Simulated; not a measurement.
# Simulated STM of Rh(100)-(2x1) missing row, part 2 of 3

Aim: Tersoff-Hamann images and vacuum spectra of Rh(100)-(2x1) missing row.

Plane-wave DFT, r2SCAN, built-in PAW (the session's first sound run).

So far, work function, upper face (eV): step 2 (relaxing the slab) 4.56.

### 3. Band densities for the images

This step: plane-wave DFT, r2SCAN, built-in PAW; Tersoff-Hamann images.

In the Tersoff-Hamann model the current follows the density of the states between the Fermi level and the bias, at the tip's place. That density is a faint tail, so the mesh is dense, empty bands are added and converged tightly, and narrow windows give the spectrum.

input.yaml reads:

```yaml
crystal:
  lattice:
    - [5.374011537, 0.0, 0.0]
    - [0.0, 2.6870057685, 0.0]
    - [0.0, 0.0, 22.7]
  atoms:
    - { symbol: Rh, position: [0.25, 0.5, 0.3744493392] }
    - { symbol: Rh, position: [0.75, 0.5, 0.3744493392] }
    - { symbol: Rh, position: [0.0, 0.0, 0.4581497797] }
    - { symbol: Rh, position: [0.5, 0.0, 0.4581497797] }
    - { symbol: Rh, position: [0.2592590173, 0.5, 0.5415174246] }
    - { symbol: Rh, position: [0.7407409827, 0.5, 0.5415174246] }
    - { symbol: Rh, position: [0.0, 0.0, 0.6153433584] }
kpoints:
  mp_grid: { grid: [12, 22, 1] }
hamiltonian:
  xc: r2scan
scf:
  occupations: { method: fermi_dirac, width: 0.05 }
  convergence: { dr2_threshold: 1.0e-09 }
  n_extra_bands: 17
efield:
  axis: 3
  dipole_correction: true
  ramp_position: 0.97
  ramp_width: 0.06
output:
  band_densities:
    - { e_range: [-0.3, 0] }
    - { e_range: [-1.0, 0] }
    - { e_range: [-2.0, 0] }
    - { e_range: [0, 0.3] }
    - { e_range: [0, 1.0] }
    - { e_range: [0, 2.0] }
    - { e_range: [-2.0, -1.8] }
    - { e_range: [-1.8, -1.6] }
    - { e_range: [-1.6, -1.4] }
    - { e_range: [-1.4, -1.2] }
    - { e_range: [-1.2, -1.0] }
    - { e_range: [-1.0, -0.8] }
    - { e_range: [-0.8, -0.6] }
    - { e_range: [-0.6, -0.4] }
    - { e_range: [-0.4, -0.2] }
    - { e_range: [-0.2, 0.0] }
    - { e_range: [0.0, 0.2] }
    - { e_range: [0.2, 0.4] }
    - { e_range: [0.4, 0.6] }
    - { e_range: [0.6, 0.8] }
    - { e_range: [0.8, 1.0] }
    - { e_range: [1.0, 1.2] }
    - { e_range: [1.2, 1.4] }
    - { e_range: [1.4, 1.6] }
    - { e_range: [1.6, 1.8] }
    - { e_range: [1.8, 2.0] }
  band_residual_tolerance: 0.0001
  dos: { projected: true, e_range: [-5, 4] }
  write_potential: true
  write_density: true
  volumetric_format: npy
```

Run with:

```sh
$ dft run input.yaml --threads 4 --pin off --max-ram 6144MiB --backend cpu --events-out ev --progress --plain --runs-dir out
```

Numbers of over 12 decimals in the logs are rounded to 6 here.

What it wrote:

```text
[...]
Crystal: 7 atoms, lattice volume = 327.788 Å³
Basis set: ecut = 500 eV, 8245 PW (Γ), exchange–correlation on 160×80×720 points (64 copies of the dense FFT grid, shifted against one another)
Bands: 77, of which v1, the nominal top of the filled ones, is band 60 counted from 1 (59 counted from 0)
Symmetry: 4 space group operations
[...]
k-points: 84 of 264
[...]
SCF iter   1: F=—  HF=-44901.640669 eV  |F-HF|=—  |Δ(HF+E_count)|=         —  Δρ=9.32e-3  dr2=6.51e-1  dr2_τ=6.82e-2  ethr=1.77e-3  p=0.048 e·Å  D=2.64e-2 V/Å  ΔV_dip=-0.60 eV  dr2_dipole=1.50e-1  V_vac-E_F(+/−)=4.47/5.07 eV  ⟨swp⟩=8.3  Hψ=28841  notcnv=0  defer=231
[...]
SCF iter  16: F=-44901.710406 eV  HF=-44901.710406 eV  |F-HF|=6.69e-10  |Δ(HF+E_count)|=  7.35e-10  Δρ=1.83e-7  dr2=7.22e-10  dr2_τ=7.78e-12  ethr=1.00e-12  p=0.041 e·Å  D=2.26e-2 V/Å  ΔV_dip=-0.51 eV  dr2_dipole=3.28e-11  V_vac-E_F(+/−)=4.58/5.09 eV  ⟨swp⟩=7.7  Hψ=19961  notcnv=0
SCF 1 converged in 16 iterations: F = -44901.710406 eV  dr2 = 7.22e-10
[...]
SCF converged after 16 iterations
an eigenvalue changed by more than its tolerance at an iteration that met the thresholds in force, so the SCF went on 2 times, its first undamped step at iteration 13: the last check found none over its tolerance
Free energy (F): -44901.710406 eV
[...]
Internal energy: -44901.600863 eV  (E = F + TS)
E sigma→0 (E₀):  -44901.655634 eV
Entropy (-TS):   -0.109543 eV (-15.649 meV/atom)
Fermi energy:    3.094878 eV
Dipole field:    D = 0.022564 V/Å  (p = 0.040873 e·Å, saw-weighted, corrected)
Work function:   Φ+ = 4.5784 eV   Φ− = 5.0906 eV
[...]
--- Band table (eV; the first three rows and the last of 84) ---
  k-point 0: bands = [... 56 lower, 2.5872, 2.8759, 2.9692, 3.1057, 3.3350, 3.4364, 3.6684, 3.8414, ... 13 higher]
  k-point 1: bands = [... 56 lower, 2.6948, 2.7995, 2.9139, 3.2249, 3.2448, 3.2970, 3.6038, 3.7998, ... 13 higher]
  k-point 2: bands = [... 56 lower, 2.7037, 2.7903, 2.8816, 3.1327, 3.1335, 3.2958, 3.5334, 3.5670, ... 13 higher]
  k-point 83: bands = [... 56 lower, 3.0457, 3.1287, 3.2867, 3.7069, 3.7505, 3.8539, 3.9334, 7.0735, ... 13 higher]
--- Band densities, each state counted as filled ---
  window                                       electrons  max residual (eV)  cut levels
  e_range: [-0.3, 0]                            4.007576             3.3e-6           0
  e_range: [-1, 0]                             12.234848             3.3e-6           0
  e_range: [-2, 0]                             23.507576             3.3e-6           0
  e_range: [0, 0.3]                             3.750000             5.6e-6           0
  e_range: [0, 1]                              10.825758             4.7e-5           0
  e_range: [0, 2]                              12.909091             4.7e-5           0
  e_range: [-2, -1.8]                           2.212121             3.1e-6           0
  e_range: [-1.8, -1.6]                         2.363636             2.7e-6           0
  e_range: [-1.6, -1.4]                         2.227273             2.5e-6           0
  e_range: [-1.4, -1.2]                         2.189394             2.7e-6           0
  e_range: [-1.2, -1]                           2.280303             3.0e-6           0
  e_range: [-1, -0.8]                           2.318182             3.0e-6           0
  e_range: [-0.8, -0.6]                         2.431818             2.9e-6           0
  e_range: [-0.6, -0.4]                         2.181818             2.8e-6           0
  e_range: [-0.4, -0.2]                         2.462121             3.1e-6           0
  e_range: [-0.2, 0]                            2.840909             3.3e-6           0
  e_range: [0, 0.2]                             2.590909             5.3e-6           0
  e_range: [0.2, 0.4]                           1.787879             5.9e-6           0
  e_range: [0.4, 0.6]                           2.204545             4.7e-5           0
  e_range: [0.6, 0.8]                           2.750000             4.7e-5           0
  e_range: [0.8, 1]                             1.492424             4.0e-5           0
  e_range: [1, 1.2]                             0.462121             3.4e-5           0
  e_range: [1.2, 1.4]                           0.454545             2.7e-5           0
  e_range: [1.4, 1.6]                           0.500000             3.4e-5           0
  e_range: [1.6, 1.8]                           0.333333             2.7e-5           0
  e_range: [1.8, 2]                             0.333333             2.8e-5           0
```

Elapsed: 3.6 min, on 4 threads of Arm Neoverse V1, shared host; peak memory 3.2 GiB; 14 min of CPU time.

This step gave:

* energy at zero smearing: -44901.6556 eV
* work function, upper face: 4.578 eV
* work function, lower face: 5.091 eV
* dipole along the normal: 0.04087 e·Å
* decay constant at -0.3 V: 1.215 Å⁻¹
* decay constant at -1 V: 1.223 Å⁻¹
* decay constant at -2 V: 1.244 Å⁻¹
* decay constant at +0.3 V: 1.171 Å⁻¹
* decay constant at +1 V: 1.110 Å⁻¹
* decay constant at +2 V: 1.005 Å⁻¹
* step between the vacuum levels: -0.5122 eV

Tip height over the top atom over a1 and a2. Constant current at the density 3.000e-05 e/Å^3, sample bias +0.3 V.

Ten even steps from '_' (3.07 Å) to '@' (3.71 Å):
```
@@@@@@%%##**++--::______::--++**##%%@@@@
@@@@@@%%##**++--::______::--++**##%%@@@@
@@@@@@%%##**++--::______::--++**##%%@@@@
@@@@@@%%##**++--..______..--++**##%%@@@@
@@@@@@%%##**++--..______..--++**##%%@@@@
@@@@@@%%##**++--..______..--++**##%%@@@@
@@@@@@%%##**==--..______..--==**##%%@@@@
@@@@@@%%##**==--..______..--==**##%%@@@@
@@@@@@%%##**==--..______..--==**##%%@@@@
@@@@@@%%##**==--..______..--==**##%%@@@@
@@@@@@%%##**==--..______..--==**##%%@@@@
@@@@@@%%##**==--..______..--==**##%%@@@@
@@@@@@%%##**==--..______..--==**##%%@@@@
@@@@@@%%##**++--..______..--++**##%%@@@@
@@@@@@%%##**++--..______..--++**##%%@@@@
@@@@@@%%##**++--..______..--++**##%%@@@@
@@@@@@%%##**++--::______::--++**##%%@@@@
@@@@@@%%##**++--::______::--++**##%%@@@@
@@@@@@%%##**++--::______::--++**##%%@@@@
@@@@@@%%##**++--::______::--++**##%%@@@@
```
Columns: a1 from 0 to 0.95; rows upwards: a2 from 0 to 0.95.

Tip height over the top atom over a1 and a2. Constant current at the density 1.208e-04 e/Å^3, sample bias +1 V.

Ten even steps from '0' (3.06 Å) to '9' (3.71 Å):
```
99987653200023567899
99987653200023567899
99987653200023567899
99987653100013567899
99987653100013567899
99987653100013567899
99987653100013567899
99987643100013467899
99987643100013467899
99987643100013467899
99987643100013467899
99987643100013467899
99987653100013567899
99987653100013567899
99987653100013567899
99987653100013567899
99987653200023567899
99987653200023567899
99987653200023567899
99987653200023567899
```
Columns: a1 from 0 to 0.95; rows upwards: a2 from 0 to 0.95.

Tip height over the top atom over a1 and a2. Constant current at the density 3.151e-04 e/Å^3, sample bias +2 V.

Values in Å, 12 rows by 16 columns, each cell a mean:
```
3.72 3.70 3.65 3.58 3.47 3.35 3.23 3.12 3.08 3.13 3.25 3.37 3.51 3.60 3.66 3.70
3.72 3.70 3.65 3.58 3.47 3.35 3.22 3.12 3.08 3.13 3.24 3.37 3.50 3.60 3.66 3.70
3.71 3.69 3.65 3.58 3.47 3.35 3.22 3.11 3.07 3.13 3.24 3.37 3.50 3.59 3.66 3.70
3.71 3.69 3.65 3.58 3.46 3.34 3.21 3.11 3.07 3.12 3.23 3.36 3.50 3.59 3.66 3.70
3.71 3.69 3.64 3.57 3.46 3.34 3.21 3.10 3.06 3.12 3.23 3.36 3.49 3.59 3.65 3.69
3.71 3.69 3.64 3.57 3.46 3.34 3.21 3.10 3.06 3.12 3.23 3.36 3.49 3.59 3.65 3.69
3.71 3.69 3.64 3.57 3.46 3.34 3.21 3.10 3.06 3.12 3.23 3.36 3.49 3.59 3.65 3.69
3.71 3.69 3.64 3.57 3.46 3.34 3.21 3.11 3.07 3.12 3.23 3.36 3.50 3.59 3.65 3.70
3.71 3.69 3.65 3.58 3.46 3.34 3.22 3.11 3.07 3.13 3.24 3.36 3.50 3.59 3.66 3.70
3.71 3.70 3.65 3.58 3.47 3.35 3.22 3.11 3.07 3.13 3.24 3.37 3.50 3.59 3.66 3.70
3.72 3.70 3.65 3.58 3.47 3.35 3.22 3.12 3.08 3.13 3.25 3.37 3.51 3.60 3.66 3.70
3.72 3.70 3.65 3.58 3.47 3.35 3.23 3.12 3.08 3.14 3.25 3.37 3.51 3.60 3.66 3.70
```
Columns: a1 from 0 to 0.95; rows upwards: a2 from 0 to 0.95.

Tip height over the top atom over a1 and a2. Constant current at the density 1.051e-04 e/Å^3, sample bias -2 V.

Ten even steps from '0' (2.92 Å) to '9' (3.74 Å):
```
99987653100013567899
99987653100013567899
99987653100013567899
99987653100013567899
99987653100013567899
99987653100013567899
99987653100013567899
99987653100013567899
99987653100013567899
99987653100013567899
99987653100013567899
99987653100013567899
99987653100013567899
99987653100013567899
99987653100013567899
99987653100013567899
99987653100013567899
99987653100013567899
99987653100013567899
99987653100013567899
```
Columns: a1 from 0 to 0.95; rows upwards: a2 from 0 to 0.95.

Density over a1 and a2. Constant height 3.5 Å over the top atom, sample bias -2 V.

Values in units of 1e-4 e/Å³, 12 rows by 16 columns, each cell a mean:
```
2.0 1.9 1.6 1.3 0.9 0.7 0.5 0.4 0.3 0.4 0.5 0.7 1.0 1.4 1.7 1.9
2.0 1.9 1.6 1.3 0.9 0.7 0.5 0.4 0.3 0.4 0.5 0.7 1.0 1.3 1.7 1.9
1.9 1.8 1.6 1.3 0.9 0.7 0.5 0.4 0.3 0.4 0.5 0.7 1.0 1.3 1.6 1.9
1.9 1.8 1.6 1.3 0.9 0.7 0.5 0.4 0.3 0.4 0.5 0.7 1.0 1.3 1.6 1.8
1.9 1.8 1.6 1.3 0.9 0.7 0.5 0.4 0.3 0.4 0.5 0.7 1.0 1.3 1.6 1.8
1.9 1.8 1.5 1.3 0.9 0.7 0.5 0.4 0.3 0.4 0.5 0.7 1.0 1.3 1.6 1.8
1.9 1.8 1.6 1.3 0.9 0.7 0.5 0.4 0.3 0.4 0.5 0.7 1.0 1.3 1.6 1.8
1.9 1.8 1.6 1.3 0.9 0.7 0.5 0.4 0.3 0.4 0.5 0.7 1.0 1.3 1.6 1.8
1.9 1.8 1.6 1.3 0.9 0.7 0.5 0.4 0.3 0.4 0.5 0.7 1.0 1.3 1.6 1.9
2.0 1.8 1.6 1.3 0.9 0.7 0.5 0.4 0.3 0.4 0.5 0.7 1.0 1.3 1.7 1.9
2.0 1.9 1.6 1.3 0.9 0.7 0.5 0.4 0.3 0.4 0.5 0.7 1.0 1.4 1.7 1.9
2.0 1.9 1.6 1.3 0.9 0.7 0.5 0.4 0.3 0.4 0.5 0.7 1.0 1.4 1.7 1.9
```
Columns: a1 from 0 to 0.95; rows upwards: a2 from 0 to 0.95.

Local density of states 4 A over the top atom against energy, zero at the Fermi level; values in e/(Å³ eV):

```tsv
energy (eV)	mean over the cell	over Rh (atom 7)
-1.90	5.6e-6	8.9e-6
-1.70	4.3e-6	6.9e-6
-1.50	4.6e-6	9.1e-6
-1.30	3.1e-6	5.6e-6
-1.10	6.2e-6	1.2e-5
-0.90	1.2e-5	1.9e-5
-0.70	1.4e-5	2.2e-5
-0.50	1.7e-5	2.6e-5
-0.30	3.5e-5	6.2e-5
-0.10	5.1e-5	9.4e-5
0.10	3.4e-5	5.5e-5
0.30	2.0e-5	2.9e-5
0.50	3.3e-5	5.0e-5
0.70	6.1e-5	9.5e-5
0.90	5.0e-5	7.6e-5
1.10	4.7e-5	6.9e-5
1.30	6.3e-5	1.0e-4
1.50	5.7e-5	8.5e-5
1.70	9.5e-5	1.5e-4
1.90	1.2e-4	1.5e-4
```

States from 0 to 1 eV. The planar mean of the window's density by height over the top atom:

```tsv
height over the top atom (Å)	planar mean of the window's density (e/Å³)
1.50	0.00843
1.75	0.00512
2.00	0.00307
2.25	0.00182
2.50	0.00107
2.75	6.3e-4
3.00	3.6e-4
3.25	2.1e-4
3.50	1.2e-4
3.75	6.9e-5
4.00	4.0e-5
4.25	2.3e-5
4.50	1.3e-5
4.75	7.5e-6
5.00	4.3e-6
5.25	2.5e-6
5.50	1.4e-6
5.75	8.2e-7
6.00	4.7e-7
6.25	2.7e-7
6.50	1.6e-7
6.75	9.2e-8
7.00	5.4e-8
```

Projected DOS per atom over height of the atomic layer and energy from the Fermi level. Layers: Rh2 Rh2 Rh2 Rh from below.

Ten even steps from '_' (0.16 states/eV) to '@' (2.29 states/eV), each cell a mean:
```
________
________
________
________
________
________
..______
----====
++##**##
%%****%%
@@****@@
@@==++##
%%==++@@
%%++++@@
@@==++@@
%%**##@@
**++##++
====##==
****%%@@
++++++==
==**==::
==%%++::
```
Columns: height of the atomic layer (Å) from 8.5 to 14.0 (not evenly spaced); rows upwards: energy from the Fermi level (eV) from -4.97 to 3.92.

Band density in the ca plane at fractional y = 0.500, with atoms of Rh within 0.2 Å of it.

Values in Å⁻³, 8 rows by 16 columns, each cell a mean:
```
0.00 0.00 0.00 0.00 0.01 0.04 0.02 0.01 0.01 0.05 0.01 0.01 0.01 0.00 0.00 0.00
0.00 0.00 0.00 0.00 0.04 0.25 0.14 0.00 0.05 0.24 0.05 0.01 0.00 0.00 0.00 0.00
0.00 0.00 0.00 0.00 0.03 0.17 0.10 0.00 0.03 0.20 0.06 0.00 0.00 0.00 0.00 0.00
0.00 0.00 0.00 0.00 0.01 0.02 0.01 0.01 0.01 0.03 0.01 0.00 0.00 0.00 0.00 0.00
0.00 0.00 0.00 0.00 0.01 0.04 0.02 0.00 0.01 0.06 0.02 0.00 0.00 0.00 0.00 0.00
0.00 0.00 0.00 0.00 0.03 0.25 0.15 0.00 0.05 0.26 0.08 0.00 0.00 0.00 0.00 0.00
0.00 0.00 0.00 0.00 0.03 0.18 0.10 0.00 0.03 0.17 0.03 0.01 0.01 0.00 0.00 0.00
0.00 0.00 0.00 0.00 0.01 0.02 0.01 0.01 0.00 0.03 0.01 0.01 0.01 0.00 0.00 0.00
```
Columns run along c (16.0 Å, from fractional 0.13 to 0.84 of the cell), rows up along a (5.4 Å). Atoms in or near the plane, at fractional coordinates: Rh at (0.37, 0.25), Rh at (0.37, 0.75), Rh at (0.54, 0.26), Rh at (0.54, 0.74).

Band density in the ca plane at fractional y = 0.500, with atoms of Rh within 0.2 Å of it.

Ten steps, logarithmic in the rise over the least value, from '0' (0.0 Å⁻³) to '9' (1.3 Å⁻³), each cell a mean:
```
00000000000123443211211123331122322100000000
00000000001235667531111245653122221100000000
00000000001246899852001478875212111000000000
00000000001247999952002578986311100000000000
00000000001235778741012367775311000000000000
00000000000124555421111235543210000000000000
00000000000122332111221112222110000000000000
00000000000123443211111123332110000000000000
00000000000134676531111357654210000000000000
00000000001246889852002478886311000000000000
00000000001247999852002589886311110000000000
00000000001246778641001356764212211000000000
00000000000134555311111124542122221100000000
00000000000123332111221112321123322100000000
```
Columns run along c (16.0 Å, from fractional 0.13 to 0.84 of the cell), rows up along a (5.4 Å). Atoms in or near the plane, at fractional coordinates: Rh at (0.37, 0.25), Rh at (0.37, 0.75), Rh at (0.54, 0.26), Rh at (0.54, 0.74).

Band density in the ca plane at fractional y = 0.500, with atoms of Rh within 0.2 Å of it.

Ten steps, logarithmic in the rise over the least value, from '0' (0.0 Å⁻³) to '9' (2.2 Å⁻³), each cell a mean:
```
00000000000123444211221123332233321100000000
00000000000135677632111345653222221000000000
00000000001246899852112478875322111000000000
00000000001247999852012579986321100000000000
00000000000135788742112367775321000000000000
00000000000124565421222245554210000000000000
00000000000123333211222123333210000000000000
00000000000123444211222224443210000000000000
00000000000135677631122357665311000000000000
00000000001246899852112478886321100000000000
00000000001247999852002589886321110000000000
00000000000236788742112467764222211000000000
00000000000124565421221234542223321100000000
00000000000123333211221112221233321100000000
```
Columns run along c (16.0 Å, from fractional 0.13 to 0.84 of the cell), rows up along a (5.4 Å). Atoms in or near the plane, at fractional coordinates: Rh at (0.37, 0.25), Rh at (0.37, 0.75), Rh at (0.54, 0.26), Rh at (0.54, 0.74).

By hand: a state at energy E under a flat barrier decays with κ = 0.512 √(barrier in eV) Å⁻¹. For the window at +0.3 V the mean barrier is 4.58 − (+0.15) = 4.43 eV, so κ = 1.08 Å⁻¹ for states at the zone centre; the fit gives 1.17 Å⁻¹. It is larger, as for states with momentum along the surface, which decay faster.

Over the biases and setpoints the corrugation runs from 0.64 to 1.1 Å.

### 4. Varying the input

A run with a changed input: it repeats the earlier run that gave the images with kpoints.mp_grid.grid from [12, 22, 1] to [3, 6, 1]; its output block differs too.

input.yaml, the sections that differ from step 3:

```yaml
kpoints:
  mp_grid: { grid: [3, 6, 1] }
output:
  band_densities: [{ e_range: [-1.0, 0] }, { e_range: [0, 1.0] }]
  write_potential: true
  write_density: true
  volumetric_format: npy
# crystal, hamiltonian, scf, efield: as in step 3
```

What it wrote:

```text
[...]
Crystal: 7 atoms, lattice volume = 327.788 Å³
Basis set: ecut = 500 eV, 8245 PW (Γ), exchange–correlation on 160×80×720 points (64 copies of the dense FFT grid, shifted against one another)
Bands: 77, of which v1, the nominal top of the filled ones, is band 60 counted from 1 (59 counted from 0)
Symmetry: 4 space group operations
[...]
k-points: 8 of 18
[...]
SCF iter   1: F=—  HF=-44901.451286 eV  |F-HF|=—  |Δ(HF+E_count)|=         —  Δρ=9.61e-3  dr2=6.63e-1  dr2_τ=6.76e-2  ethr=1.77e-3  p=0.048 e·Å  D=2.64e-2 V/Å  ΔV_dip=-0.60 eV  dr2_dipole=1.26e-1  V_vac-E_F(+/−)=4.49/5.09 eV  ⟨swp⟩=8.9  Hψ=2787  notcnv=0  defer=16
[...]
SCF iter  18: F=-44901.521009 eV  HF=-44901.521009 eV  |F-HF|=1.24e-10  |Δ(HF+E_count)|=  1.31e-10  Δρ=1.91e-7  dr2=3.14e-10  dr2_τ=9.70e-12  ethr=1.00e-12  p=0.043 e·Å  D=2.40e-2 V/Å  ΔV_dip=-0.54 eV  dr2_dipole=3.46e-12  V_vac-E_F(+/−)=4.60/5.14 eV  ⟨swp⟩=1.9  Hψ=1388  notcnv=0
SCF 1 converged in 18 iterations: F = -44901.521009 eV  dr2 = 3.14e-10
[...]
SCF converged after 18 iterations
[...]
Free energy (F): -44901.521009 eV
[...]
Internal energy: -44901.409621 eV  (E = F + TS)
E sigma→0 (E₀):  -44901.465315 eV
Entropy (-TS):   -0.111388 eV (-15.913 meV/atom)
Fermi energy:    3.063244 eV
Dipole field:    D = 0.023976 V/Å  (p = 0.043431 e·Å, saw-weighted, corrected)
Work function:   Φ+ = 4.6001 eV   Φ− = 5.1444 eV
[...]
--- Band table (eV; the first three rows and the last of 8) ---
  k-point 0: bands = [... 56 lower, 2.5656, 2.8502, 2.9596, 3.0900, 3.3244, 3.4062, 3.6555, 3.8225, ... 13 higher]
  k-point 1: bands = [... 56 lower, 2.3084, 2.6747, 2.7457, 2.8898, 3.1311, 3.3320, 3.5432, 3.6972, ... 13 higher]
  k-point 2: bands = [... 56 lower, 2.8716, 2.9299, 3.1283, 3.2161, 3.2801, 3.5891, 3.6661, 3.8647, ... 13 higher]
  k-point 7: bands = [... 56 lower, 2.9867, 3.2383, 3.3673, 3.6887, 3.7179, 3.7253, 4.0083, 6.7369, ... 13 higher]
--- Band densities, each state counted as filled ---
  window                                       electrons  max residual (eV)  cut levels
  e_range: [-1, 0]                             13.333333             1.7e-6           0
  e_range: [0, 1]                              11.111111             2.8e-4           0
```

The job ended after 27 s (4 threads; peak memory 1.3 GiB).

```tsv
quantity	this run	earlier run	difference
work function, upper face (eV)	4.600	4.578	0.022
work function, lower face (eV)	5.144	5.091	0.054
dipole along the normal (e·Å)	0.04343	0.04087	0.0026
decay constant at -1 V (Å⁻¹)	1.235	1.223	0.012
corrugation at -1 V, setpoint from 3.5 Å (Å)	0.8650	0.8464	0.019
decay constant at +1 V (Å⁻¹)	1.077	1.110	-0.033
corrugation at +1 V, setpoint from 3.5 Å (Å)	0.5765	0.6459	-0.069
```

What moves beyond 0.01 in its unit (for the dipole 0.5 % and 5e-5 e·Å, for corrugations under 0.1 Å a tenth of their size): dipole along the normal (+0.00256 e·Å), corrugation at +1 V, setpoint from 3.5 Å (-0.0694 Å), work function, lower face (+0.0537 eV), decay constant at +1 V (-0.0335 Å⁻¹) and work function, upper face (+0.0217 eV), among others.

The change shows in the results, which are not taken further.

[end of part 2 of 3]

[Logs are printed without paths, hosts, clocks, repeated set-up lines and the standing remarks that a program may print on its own settings, such as how far it seeks lower states.]

[Hosts, paths, dates, database ids (printed as entryN), source tags and the programs' standing remarks are cut or masked in the printed files.]
